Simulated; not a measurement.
Rows from a G0W0 calculation on InS/InS (GaSe type multilayer) (G0W0 on PBE, plane waves, PAW; PAW set soft_1; 6×6×1 mesh, 218 empty bands, screening to 28 eV, PAW set soft_1 files), in eV. Spin-orbit coupling is left out.

```csv
row,k,band,start,Σx,Σc at the solution,Vxc
A,Γ,c1,-4.733,-10.193,-2.627,-13.684
B,Γ,v2,-6.813,-15.894,1.948,-13.662
C,Γ,c2,-4.185,-10.548,-2.669,-14.239
D,Γ,v1,-6.153,-16.151,1.740,-14.309
```

**Question.** Give the quasiparticle energies and the shift of each level.

The quasiparticle equation reads E = start + Σx + Σc(E) − Vxc.

```csv
row,E (eV),shift (eV)
A,-3.869,+0.865
B,-7.097,−0.284
C,-3.163,+1.022
D,-6.255,−0.101
```

The gap over the computed points goes from 1.42 eV to 2.39 eV.

Limits: not at the basis limit; coarse mesh for a sheet; no spin-orbit coupling.

Run time: 58 s on 8 threads of Arm Neoverse V2, shared host (G0W0, PBE, InS, 8 atoms, k-mesh 6×6×1, cutoff 420 eV, 218 empty bands, screening cutoff 28 eV, contour deformation).

[Paths, hosts, dates, memory and timing lines, banners, echoed tables and standing remarks are left out of the program output.]

[Logs are printed without paths, hosts, clocks, repeated set-up lines and the standing remarks that a program may print on its own settings, such as how far it seeks lower states.]

[Runs of the session that timed out or met a known fault of the program may be left out.]

[Cells called generated may have been cut or substituted from an entry of the Crystallography Open Database or the Materials Project.]

[Hosts, paths, dates, database ids (printed as entryN), source tags and the programs' standing remarks are cut or masked in the printed files.]
